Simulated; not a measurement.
# Quasiparticle gap of GaN (honeycomb multilayer)

How far does one-shot GW move the PBE gap of GaN (honeycomb multilayer)?

Main program and level: unnamed code; PBE, then G0W0 on it, plane waves, PAW.

This is a report of a sequence of runs, with most program output left out.

## (1) Set-up

The cell holds 6 atoms: 3 Ga and 3 N. Cell: a = 3.278 Å, b = 3.278 Å, c = 32.900 Å, α = 90.0°, β = 90.0°, γ = 120.0°. Regions: layer 1 (GaN-hc), 2 atoms (1 Ga and 1 N); layer 2 (GaN-hc), 2 atoms (1 Ga and 1 N); layer 3 (GaN-hc), 2 atoms (1 Ga and 1 N). Vacuum lies along c.

The structure was relaxed with PBE-D3(BJ). The runs that relaxed it are not among those shown. The Coulomb interaction is cut off across the vacuum.

## (2) The PBE band structure

The cheap functional maps the bands first; the places of the edges decide which points the dearer methods must see.

This step: DFT, PBE, plane waves, PAW; PAW set soft_1.

input.yaml

```yaml
crystal:
  lattice:
    - [3.2778388003, 0.0, 0.0]
    - [-1.6389194002, 2.8386916706, 0.0]
    - [0.0, 0.0, 32.9]
  atoms:
    - { symbol: Ga, position: [0.3333333333, 0.6666666667, 0.4276358944] }
    - { symbol: "N", position: [0.6666666667, 0.3333333333, 0.4261069584] }
    - { symbol: Ga, position: [0.6666666667, 0.3333333333, 0.5] }
    - { symbol: "N", position: [0.3333333333, 0.6666666667, 0.5] }
    - { symbol: Ga, position: [0.3333333333, 0.6666666667, 0.5723641056] }
    - { symbol: "N", position: [0.6666666667, 0.3333333333, 0.5738930416] }
  periodic: [true, true, false]
kpoints:
  mp_grid: { grid: [6, 6, 1] }
  band_path:
    path:
      - [0, 0, 0]
      - [0.5, 0, 0]
      - [0.3333333333333, 0.3333333333333, 0]
      - [0, 0, 0]
    npoints: 10
hamiltonian:
  xc: pbe
  pseudopotentials: { kind: paw, paw: { folder: soft_1 } }
scf:
  occupations: { method: fermi_dirac, width: 0.02 }
  n_extra_bands: 6
output:
  eigenvalues: true
  write_density: true
  write_potential: true
  elf: true
  volumetric_format: npy
```

The run is started by

```console
$ dft run input.yaml --threads 4 --pin off --max-ram 17510MiB --backend cpu --events-out ev --progress --plain --runs-dir out
```

Run time: 5.2 s. Hardware: 4 threads of Arm Neoverse V2, shared host; peak memory 0.61 GiB; 20 s of CPU time.

This step gave:

- filled bands: 27
- gap: 1.898 eV
- valence top at: k = (0.133, 0.133, 0.000)
- conduction bottom at: Γ
- least direct gap: 2.333 eV
- cell height: 32.9 Å
- thickness between outer atoms: 4.862 Å
- ionisation potential (top face): 5.248 eV
- electron affinity (top face): 3.350 eV

The gap is indirect, with the least direct gap 0.44 eV higher.

Electronic bands along the path, in eV, zero at the top of the highest nominally filled band:

```csv
point,band 24,band 25,band 26,band 27,band 28,band 29,band 30,band 31
Γ,-0.68,-0.68,-0.44,-0.44,1.90,3.17,3.37,4.87
halfway,-1.58,-1.36,-1.18,-0.04,4.10,4.17,4.85,5.80
M,-2.34,-1.86,-0.64,-0.53,4.24,4.27,5.16,5.60
halfway,-2.77,-1.99,-0.73,-0.27,5.09,5.18,6.14,6.44
K,-3.62,-1.36,-1.22,-0.08,5.36,6.12,7.23,7.26
halfway,-2.22,-1.76,-1.11,-0.02,4.57,4.67,5.64,6.08
Γ,-0.68,-0.68,-0.44,-0.44,1.90,3.17,3.37,4.87
```

Electrostatic potential energy in the ca plane at fractional y = 0.333, with atoms of N and Ga within 0.2 Å of it. With pseudopotentials it is smooth inside the atoms' cores, unlike the true potential.

Values in eV, 5 rows by 16 columns, each cell a mean:
```
  0   0   0   0   0   0   0  -7 -14  -6  -8  -8 -10 -11   0   0
  0   0   0   0   0   0   1 -17 -29  -8   1  -8 -22 -24   0   0
  0   0   0   0   0   0   0  -8 -15  -7  -8  -8 -11 -12   0   0
  0   0   0   0   0   0  -1  -6 -10  -3  -6  -3  -8  -7  -1   0
  0   0   0   0   0   0  -1  -6 -10  -3  -5  -3  -8  -8  -1   0
```
Columns run along c (16.0 Å, from fractional 0.18 to 0.67 of the cell; values clipped at the 3rd and 97th percentile), rows up along a (3.3 Å). Atoms in or near the plane, at fractional coordinates: N at (0.43, 0.67), Ga at (0.50, 0.67), N at (0.57, 0.67).

Valence density in the ca plane at fractional y = 0.333, with atoms of N and Ga within 0.2 Å of it. It is the smooth field of the valence electrons, not physical close to the nuclei.

Ten steps, logarithmic in the rise over the least value, from '0' (0 e/Å³) to '9' (29 e/Å³), each cell a mean:
```
00000000000000000000122211112211012221000000
00000000000000000001244421136641123443100000
00000000000000000001355531149962124554100000
00000000000000000001245421148852124553100000
00000000000000000000233321124421112332100000
00000000000000000000112110012211011221000000
00000000000000000000011110011110001111000000
00000000000000000000011100011110001111000000
00000000000000000000111110011110001111000000
```
Columns run along c (16.0 Å, from fractional 0.18 to 0.67 of the cell), rows up along a (3.3 Å). Atoms in or near the plane, at fractional coordinates: N at (0.43, 0.67), Ga at (0.50, 0.67), N at (0.57, 0.67).

## (3) One-shot GW

Now the one-shot GW correction: screening in the RPA, then the self-energy of the levels asked for. This step takes PAW set soft_1 files.

This step: G0W0 on PBE, plane waves, PAW; PAW set soft_1.

input.yaml, the sections that differ from step 2:

```yaml
kpoints:
  mp_grid: { grid: [6, 6, 1] }
scf:
  occupations: { method: fixed }
  convergence: { dr2_threshold: 1.0e-10 }
gw:
  n_empty_bands: 364
  ecut_chi: 65.0
  qp_bands: [v2, c2]
  qp_kpoints: band_edges
  screening: { model: contour_deformation }
# crystal, hamiltonian: as in step 2
# output: removed
```

The job ended after 2.4 min (4 threads; peak memory 3.4 GiB; 9 min of CPU time).

Numbers from this step:

```
bands summed                                 : 391
plane waves in the screening matrix          : 367
q-points in the mesh                         : 36
G0W0 gap on the mesh                         : 3.265 eV
k of the valence top                         : 0.1667, 0.1667, 0
k of the conduction bottom                   : 0, 0, 0
starting gap on the mesh                     : 1.913 eV
Z at the valence top                         : 0.7520
Z at the conduction bottom                   : 0.8030
least direct G0W0 gap on the computed points : 3.781 eV
```

The gap on the mesh goes from 1.91 eV to 3.27 eV, a correction of +1.35 eV. Between the two edge states, bare exchange in place of the xc potential would open the gap by 7.63 eV, and correlation takes back 6.28 eV.

Limits: finite bands, cutoff and mesh; coarse mesh for a sheet; no spin-orbit coupling. v1 is the top filled band, c1 the lowest empty one. The levels before and after the correction (eV, zero at the valence-band top of each column):

```csv
,conduction bottom,valence top
Kohn-Sham,1.91,0.00
G0W0,3.27,0.00
```

```csv
,level,occupation,energy (eV)
Kohn-Sham,Γ v2-v1,2,-0.420
Kohn-Sham,Γ c1,0,1.913
Kohn-Sham,Γ c2,0,3.181
Kohn-Sham,(0.167 0.167 0) v2,2,-1.096
Kohn-Sham,(0.167 0.167 0) v1,2,0.000
Kohn-Sham,(0.167 0.167 0) c1,0,4.581
Kohn-Sham,(0.167 0.167 0) c2,0,4.684
G0W0,Γ v2-v1,2,-0.516
G0W0,Γ c1,0,3.265
G0W0,Γ c2,0,4.760
G0W0,(0.167 0.167 0) v2,2,-1.338
G0W0,(0.167 0.167 0) v1,2,0.000
G0W0,(0.167 0.167 0) c1,0,5.886
G0W0,(0.167 0.167 0) c2,0,6.125
```

The parts of the quasiparticle energy at the two band edges (eV; QP = start + Σx + Σc − Vxc):

```csv
run,edge,start,Σx,Σc,Vxc,Z,QP
G0W0,valence top,-5.26,-21.66,3.23,-17.97,0.75,-5.72
G0W0,conduction bottom,-3.35,-10.53,-3.05,-14.48,0.80,-2.45
```

The mesh misses an edge: the PBE gap is 1.91 eV on it and 1.90 eV over path and its own mesh together. Taking the shift of +1.35 eV as rigid gives 3.25 eV for the zone.

## (4) Spin-orbit coupling

Spin-orbit coupling can split or shift the edges; a non-collinear run measures by how much.

This step: DFT, PBE with spin-orbit coupling, plane waves, PAW; PAW set soft_1.

Edit input.yaml of step 3 so:

```diff
@@ -15,13 +15,23 @@
   mp_grid: { grid: [6, 6, 1] }
+  band_path:
+    path:
+      - [0.0, 0.0, 0.0]
+      - [0.5, 0.0, 0.0]
+      - [0.3333333333, 0.3333333333, 0.0]
+      - [0.1333333333, 0.1333333333, 0.0]
+    npoints: 1
 hamiltonian:
   xc: pbe
-  pseudopotentials: { kind: paw, paw: { folder: soft_1 } }
+  pseudopotentials: { kind: paw_fr, paw: { folder: soft_1 } }
 scf:
   occupations: { method: fixed }
-  convergence: { dr2_threshold: 1.0e-10 }
-gw:
-  n_empty_bands: 364
-  ecut_chi: 65.0
-  qp_bands: [v2, c2]
-  qp_kpoints: band_edges
-  screening: { model: contour_deformation }
+  n_extra_bands: 12
+magnetization:
+  noncollinear: true
+  spin_orbit: true
+output:
+  eigenvalues: true
+  write_density: true
+  write_potential: true
+  elf: true
+  volumetric_format: npy
```

It took 25 s on 4 threads; peak memory 1.8 GiB.

Numbers from this step:

```
gap                             : 1.897 eV
valence top at                  : k = (0.133, 0.133, 0.000)
conduction bottom at            : Γ
least direct gap                : 2.330 eV
cell height                     : 32.9 Å
thickness between outer atoms   : 4.862 Å
ionisation potential (top face) : 5.246 eV
electron affinity (top face)    : 3.350 eV
```

The gap is that of PBE.

With spin-orbit coupling the PBE gap goes from 1.898 eV to 1.897 eV, a change of −0.001 eV, read at the same corners and edge points and on the mesh. Added to the G0W0 gap, 3.250 eV (3.265 eV on the mesh, less 0.015 eV for edges off it), it gives 3.249 eV.

## (5) What came out

```yaml
pbe_gap: 1.90 eV, indirect
g0w0_gap_on_the_mesh: 3.27 eV, from k = (0.167, 0.167, 0.000) to k = Γ
g0w0_gap_over_the_zone_rigid_shift: 3.25 eV
with_the_spin_orbit_change: 3.25 eV
gw_settings: 6×6×1 mesh, 364 empty bands, screening to 65 eV, PAW set soft_1 files
known_limits: not at the basis limit; coarse mesh for a sheet
```

In words: The correction moves the gap on the mesh from 1.91 eV to 3.27 eV (+1.35 eV): the valence edge shifts by −0.45 eV and the conduction edge by +0.90 eV on the run's own scale; in a sheet such absolute shifts are far from their band limit. Z is 0.75 and 0.80 at the edges, as usual for well-defined quasiparticles. The GW step took 2.4 min, about 27 times the 5.2 s of the PBE step. The run is at finite bands, cutoff and mesh; with a second rung (177 bands and 36 eV gave 3.14 eV, 391 bands and 65 eV 3.27 eV), a line in one over the bands estimates the limit at 3.37 eV on this mesh. The mesh in the plane is coarse for a sheet; gap and any exciton binding can still move on denser ones.

[Paths, hosts, dates, memory and timing lines, banners, echoed tables and standing remarks are left out of the program output.]

[Logs are printed without paths, hosts, clocks, repeated set-up lines and the standing remarks that a program may print on its own settings, such as how far it seeks lower states.]

[Runs of the session that timed out or met a known fault of the program may be left out.]

[Cells called generated may have been cut or substituted from an entry of the Crystallography Open Database or the Materials Project.]

[Hosts, paths, dates, database ids (printed as entryN), source tags and the programs' standing remarks are cut or masked in the printed files.]
